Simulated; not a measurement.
# Simulated STM of Fe monolayer on Rh(100), started ferromagnetic, part 3 of 3

What would an STM show on Fe monolayer on Rh(100), started ferromagnetic at several biases?

Plane-wave DFT, PBE, built-in PAW (the session's first sound run).

So far, work function, upper face (eV): step 2 (relaxing the slab) 4.27.

## (3) Band densities for the images (continued)

Level of this step: plane-wave DFT, PBE, built-in PAW; Tersoff-Hamann images.

Band density in the ca plane at fractional y = 0.000, with atoms of Rh and Fe within 0.2 Å of it.

Values in units of 1e-2 Å⁻³, 6 rows by 16 columns, each cell a mean:
```
0.6 3.0 0.8 0.0 0.6 2.1 0.3 0.1 2.0 2.8 0.1 0.0 0.0 0.0 0.0 0.0
0.1 0.5 0.2 1.0 0.2 0.3 0.2 0.6 0.2 0.3 0.1 0.0 0.0 0.0 0.0 0.0
0.0 0.0 0.6 2.6 0.5 0.0 0.8 2.2 0.3 0.1 0.1 0.0 0.0 0.0 0.0 0.0
0.1 0.1 0.4 2.3 0.4 0.0 0.6 1.7 0.2 0.1 0.1 0.0 0.0 0.0 0.0 0.0
0.2 1.1 0.2 0.4 0.2 0.8 0.1 0.3 0.4 0.5 0.1 0.0 0.0 0.0 0.0 0.0
0.8 3.9 1.3 0.0 0.9 2.8 0.4 0.1 3.2 4.7 0.1 0.0 0.0 0.0 0.0 0.0
```
Columns run along c (16.0 Å, from fractional 0.29 to 0.94 of the cell), rows up along a (3.8 Å). Atoms in or near the plane, at fractional coordinates: Rh at (0.35, 0.00), Rh at (0.42, 0.50), Rh at (0.50, 0.00), Rh at (0.58, 0.50), Fe at (0.65, 0.00).

Band density in the ca plane at fractional y = 0.000, with atoms of Rh and Fe within 0.2 Å of it.

Values in units of 1e-1 Å⁻³, 6 rows by 16 columns, each cell a mean:
```
0.6 3.0 0.9 0.0 0.5 1.9 0.2 0.1 1.8 2.6 0.1 0.0 0.0 0.0 0.0 0.0
0.1 0.4 0.2 0.8 0.2 0.3 0.3 0.9 0.2 0.3 0.1 0.0 0.0 0.0 0.0 0.0
0.0 0.0 0.7 2.7 0.6 0.0 0.9 2.9 0.3 0.1 0.1 0.0 0.0 0.0 0.0 0.0
0.1 0.1 0.4 2.1 0.4 0.1 0.8 2.5 0.3 0.2 0.1 0.0 0.0 0.0 0.0 0.0
0.2 1.0 0.3 0.4 0.2 0.7 0.2 0.4 0.3 0.5 0.1 0.0 0.0 0.0 0.0 0.0
0.7 4.1 1.3 0.0 0.6 2.3 0.3 0.1 2.9 4.4 0.1 0.0 0.0 0.0 0.0 0.0
```
Columns run along c (16.0 Å, from fractional 0.29 to 0.94 of the cell), rows up along a (3.8 Å). Atoms in or near the plane, at fractional coordinates: Rh at (0.35, 0.00), Rh at (0.42, 0.50), Rh at (0.50, 0.00), Rh at (0.58, 0.50), Fe at (0.65, 0.00).

By hand: a state at energy E under a flat barrier decays with κ = 0.512 √(barrier in eV) Å⁻¹. For the window at +0.05 V the mean barrier is 4.29 − (+0.03) = 4.26 eV, so κ = 1.06 Å⁻¹ for states at the zone centre; the fit gives 1.08 Å⁻¹. It is larger, as for states with momentum along the surface, which decay faster.

Over the biases and setpoints the corrugation runs from 0.0018 to 0.097 Å.

## (4) Varying the input

A run with a changed input: it repeats the earlier run that gave the images with kpoints.mp_grid.grid from [16, 16, 1] to [4, 4, 1]; its output block differs too.

Input file input.yaml:

```yaml
crystal:
  lattice:
    - [3.8, 0.0, 0.0]
    - [0.0, 3.8, 0.0]
    - [0.0, 0.0, 24.5197183099]
  atoms:
    - { symbol: Rh, position: [0.0, 0.0, 0.3466597737] }
    - { symbol: Rh, position: [0.5, 0.5, 0.3466597737] }
    - { symbol: Rh, position: [0.0, 0.5, 0.424148429] }
    - { symbol: Rh, position: [0.5, 0.0, 0.424148429] }
    - { symbol: Rh, position: [0.0, 0.0, 0.5022439049] }
    - { symbol: Rh, position: [0.5, 0.5, 0.5022439049] }
    - { symbol: Rh, position: [0.0, 0.5, 0.5824653741] }
    - { symbol: Rh, position: [0.5, 0.0, 0.5824653741] }
    - { symbol: Fe, position: [0.0, 0.0, 0.6542309276], spin: 3.0 }
    - { symbol: Fe, position: [0.5, 0.5, 0.6542309276], spin: 3.0 }
magnetization:
  spin_polarized: true
kpoints:
  mp_grid: { grid: [4, 4, 1] }
hamiltonian:
  xc: pbe
scf:
  occupations: { method: fermi_dirac, width: 0.05 }
  convergence: { dr2_threshold: 1.0e-09 }
  n_extra_bands: 22
efield:
  axis: 3
  dipole_correction: true
  ramp_position: 0.97
  ramp_width: 0.06
output:
  band_densities: [{ e_range: [-0.4, 0] }, { e_range: [0, 0.4] }]
  write_potential: true
  write_density: true
  volumetric_format: npy
```

Command:

```
> dft run input.yaml --threads 4 --pin off --max-ram 6144MiB --backend cpu --events-out ev --progress --plain --runs-dir out
```

Numbers of over 12 decimals in the logs are rounded to 6 here.

The log of the run:

```text
[...]
Crystal: 10 atoms, lattice volume = 354.065 Å³
Basis set: ecut = 420 eV, 6913 PW (Γ)
Bands: 106, of which v1, the nominal top of the filled ones, is band 84 counted from 1 (83 counted from 0)
Symmetry: 16 space group operations
k-points: 6 of 16
[...]
Starting moments: Σ|m| = 6 μB on 2 of 10 sites
[...]
SCF iter   1: F=—  HF=-60182.628161 eV  |F-HF|=—  |Δ(HF+E_count)|=         —  Δρ=3.62e-2 (↑3.40e-2 ↓3.62e-2)  dr2=3.70e1  dr2_m=4.08e-1  M=6.438 μB ∫|m|=6.744 μB  β_m=1.00  ethr=3.10e-3  p=0.000 e·Å  D=2.32e-6 V/Å  ΔV_dip=-0.00 eV  dr2_dipole=7.85e0  V_vac-E_F(+/−)=5.89/5.89 eV  ⟨swp⟩=7.4  Hψ=5412  notcnv=0  defer=29
[...]
SCF iter  18: F=-60179.701083 eV  HF=-60179.701083 eV  |F-HF|=6.04e-10  |Δ(HF+E_count)|=  5.09e-11  Δρ=1.00e-7 (↑5.05e-8 ↓1.00e-7)  dr2=6.13e-10  dr2_m=4.86e-12  M=6.668 μB ∫|m|=7.292 μB  ethr=1.00e-12  p=0.069 e·Å  D=3.53e-2 V/Å  ΔV_dip=-0.87 eV  dr2_dipole=2.15e-10  V_vac-E_F(+/−)=4.29/5.16 eV  ⟨swp⟩=11.7  Hψ=4314  notcnv=0
SCF 1 converged in 18 iterations: F = -60179.701083 eV  dr2 = 6.13e-10
[...]
SCF converged after 18 iterations
Magnetization: 6.6678 μB (87.3339 up, 80.6661 down)
Absolute magnetization: 7.2888 μB (∫|ρ↑−ρ↓|, with the PAW one-centre terms)
[...]
Per-site moments (μB) at R_I (Å): [(0.028854, 1.108390), (0.028854, 1.108390), (0.011066, 1.108390), (0.011066, 1.108390), (-0.054615, 1.108390), (-0.054615, 1.108390), (0.307578, 1.068243), (0.307578, 1.068243), (2.984088, 1.068243), (2.984088, 1.068243)]
Free energy (F): -60179.701083 eV
[...]
Internal energy: -60179.600858 eV  (E = F + TS)
E sigma→0 (E₀):  -60179.650971 eV
Entropy (-TS):   -0.100224 eV (-10.022 meV/atom)
Fermi energy:    5.281465 eV
Dipole field:    D = 0.035338 V/Å  (p = 0.069146 e·Å, saw-weighted, corrected)
Work function:   Φ+ = 4.2901 eV   Φ− = 5.1565 eV
[...]
--- Band table (eV; the first three rows and the last of 12) ---
  k-point 0 ↑: bands = [... 80 lower, 5.0126, 5.0320, 5.1688, 5.1688, 5.4459, 5.5014, 5.5614, 5.8549, ... 18 higher]
  k-point 1 ↑: bands = [... 80 lower, 4.7197, 4.7970, 4.8161, 4.9366, 4.9843, 5.0053, 5.1835, 5.3292, ... 18 higher]
  k-point 2 ↑: bands = [... 80 lower, 4.0974, 4.0974, 4.1643, 4.1643, 4.2361, 4.2361, 4.6683, 4.6683, ... 18 higher]
  k-point 5 ↓: bands = [... 80 lower, 5.4314, 5.4314, 5.6599, 5.6599, 6.0116, 6.0116, 6.2327, 6.2327, ... 18 higher]
--- Band densities, each state counted as filled ---
  window                                       electrons  max residual (eV)  cut levels
  e_range: [-0.4, 0]                 2.937500 + 3.000000             1.9e-6           0
  e_range: [0, 0.4]                  2.937500 + 3.687500             5.9e-6           0
```

Run time: 23 s. Hardware: 4 threads of Arm Neoverse V2, shared host; peak memory 1.2 GiB; 85 s of CPU time.

```csv
quantity,this run,earlier run,difference
"work function, upper face (eV)",4.290,4.287,0.0027
"work function, lower face (eV)",5.157,5.040,0.12
dipole along the normal (e·Å),0.06915,0.06004,0.0091
total moment (μB),6.668,6.450,0.22
decay constant at -0.4 V (Å⁻¹),1.188,1.155,0.033
"corrugation at -0.4 V, setpoint from 3 Å (Å)",0.09263,0.09676,-0.0041
"corrugation at -0.4 V, setpoint from 3 Å, polarised tip (Å)",0.05433,0.06427,-0.0099
decay constant at +0.4 V (Å⁻¹),1.011,0.9997,0.011
"corrugation at +0.4 V, setpoint from 3 Å (Å)",0.01817,0.01459,0.0036
```

What moves beyond 0.01 in its unit (for the dipole 0.5 % and 5e-5 e·Å, for corrugations under 0.1 Å a tenth of their size): dipole along the normal (+0.0091 e·Å), work function, lower face (+0.117 eV), total moment (+0.217 μB), decay constant at -0.4 V (+0.0329 Å⁻¹) and corrugation at -0.4 V, setpoint from 3 Å, polarised tip (-0.00994 Å), among others.

The change shows in the results, which are not taken further.

## (5) Varying the input

An input spoilt on purpose, to show how the run answers: it repeats the earlier run that gave the images with efield.ramp_position from 0.97 to 0.477, and scf.max_iter set to 100; its output block differs too.

input.yaml: that of step 4 with these lines changed.

```diff
@@ -19,3 +19,3 @@
 kpoints:
-  mp_grid: { grid: [4, 4, 1] }
+  mp_grid: { grid: [16, 16, 1] }
 hamiltonian:
@@ -26,2 +26,3 @@
   n_extra_bands: 22
+  max_iter: 100
 efield:
@@ -29,3 +30,3 @@
   dipole_correction: true
-  ramp_position: 0.97
+  ramp_position: 0.477
   ramp_width: 0.06
```

The log of the run:

```text
scf.n_extra_bands = 22 over 84 filled bands (N_el = 168.0): the run solves 106 bands
Engine: dft, aarch64-unknown-linux-gnu
Pseudopotentials: kind: paw
Pseudopotential: Rh, paw, valence charge 17, recommended cutoff 420 eV (normal), Rh.paw
Pseudopotential: Fe, paw, valence charge 16, recommended cutoff 420 eV (normal), Fe.paw
Functional definition: PBE
  parameter kappa = 0.804
  parameter beta = 0.066725
  exchange = pbe_x(kappa = kappa, mu = beta*pi^2/3)
  correlation = pbe_c(beta = beta)
Crystal: 10 atoms, lattice volume = 354.065 Å³
Basis set: ecut = 420 eV, 6913 PW (Γ)
Bands: 106, of which v1, the nominal top of the filled ones, is band 84 counted from 1 (83 counted from 0)
Symmetry: 16 space group operations
k-points: 45 of 256
Non-local potential: Rh, projectors of the file, l = 0: 3, l = 1: 2, l = 2: 2, l = 3: 1
Non-local potential: Fe, projectors of the file, l = 0: 3, l = 1: 2, l = 2: 3, l = 3: 1
PAW form: soft (Blöchl's): semilocal exchange-correlation on the pseudo side does not see the compensation charge
PAW one-centre angular grid: Rh, 590 points (default); XC on 64 Gauss nodes
PAW one-centre angular grid: Fe, 590 points (default); XC on 64 Gauss nodes
Initial density: superposition of atomic densities (neutral atoms: chi_scale 0, normalization atom)
Starting moments: Σ|m| = 6 μB on 2 of 10 sites
Initial wavefunctions: pseudopotential atomic-orbital guess
Functional: x = pbe(κ = 0.804, μ = 0.219515), c = pbe(β = 0.066725)
Error: efield: ion 4 (Rh) at fractional coordinate 0.5022 along the field axis lies inside the sawtooth ramp with 2 of the planes that the density is read on at each end, [0.4659, 0.5481] — the ramp must sit in vacuum (an ion there feels the fictitious reversed slope); set or move the ramp (efield.ramp_position / ramp_width) or move the geometry
```

It took 0.34 s on 4 threads; peak memory 1.3 GiB.

The program refused the input before any cycle.

The program's message: “Error: efield: ion 4 (Rh) at fractional coordinate 0.5022 along the field axis lies inside the sawtooth ramp with 2 of the planes that the density is read on at each end, [0.4659, 0.5481] — the ramp m …”

The fault put into the input: the ramp among the atoms.

## (6) Results

```
work function                                                        : 4.29 eV
filled states, sample bias -0.05 V, setpoint the mean density at 3 Å : corrugation 0.069 Å, highest over Rh
filled states, sample bias -0.05 V, setpoint the mean density at 5 Å : corrugation 0.011 Å, highest over Rh
filled states, sample bias -0.4 V, setpoint the mean density at 3 Å  : corrugation 0.097 Å, highest over Rh
filled states, sample bias -0.4 V, setpoint the mean density at 5 Å  : corrugation 0.019 Å, highest over Rh
filled states, sample bias -1.2 V, setpoint the mean density at 3 Å  : corrugation 0.061 Å, highest over Rh
filled states, sample bias -1.2 V, setpoint the mean density at 5 Å  : corrugation 0.015 Å, highest over Rh
empty states, sample bias +0.05 V, setpoint the mean density at 3 Å  : corrugation 0.019 Å, highest over Rh
empty states, sample bias +0.05 V, setpoint the mean density at 5 Å  : corrugation 0.0059 Å, too flat to name a site
empty states, sample bias +0.4 V, setpoint the mean density at 3 Å   : corrugation 0.015 Å, highest 0.7 Å off the nearest upper atom (Fe)
empty states, sample bias +0.4 V, setpoint the mean density at 5 Å   : corrugation 0.0018 Å, too flat to name a site
empty states, sample bias +1.2 V, setpoint the mean density at 3 Å   : corrugation 0.091 Å, highest over Fe
empty states, sample bias +1.2 V, setpoint the mean density at 5 Å   : corrugation 0.0086 Å, too flat to name a site
```

What this shows: The bright spots lie over Rh in the filled states and over Rh or, by bias and height, over a point to the side of Fe or, by bias and height, over Fe in the empty states, with corrugations from 0.0018 to 0.097 Å. Between 3 and 5 Å the density falls as exp(−2κz) with κ from 1.00 to 1.17 Å⁻¹, so the current drops by a factor of 7.4 to 10 per ångström. A spin-polarised tip changes the corrugation; over all biases run the largest change is from 0.061 to 0.017 Å. Windows of 0.1 eV or less hold few states of the mesh, so their images are sensitive to sampling. The Tersoff-Hamann model takes an s-wave tip and leaves out forces between tip and sample. The in-plane cell was held at the value typed in, not relaxed. The magnetic order is the one reached from the typed start; other orders were not compared. Spin-orbit coupling is left out, which matters for the bands of elements this heavy.

[Logs are printed without paths, hosts, clocks, repeated set-up lines and the standing remarks that a program may print on its own settings, such as how far it seeks lower states.]

[Hosts, paths, dates, database ids (printed as entryN), source tags and the programs' standing remarks are cut or masked in the printed files.]
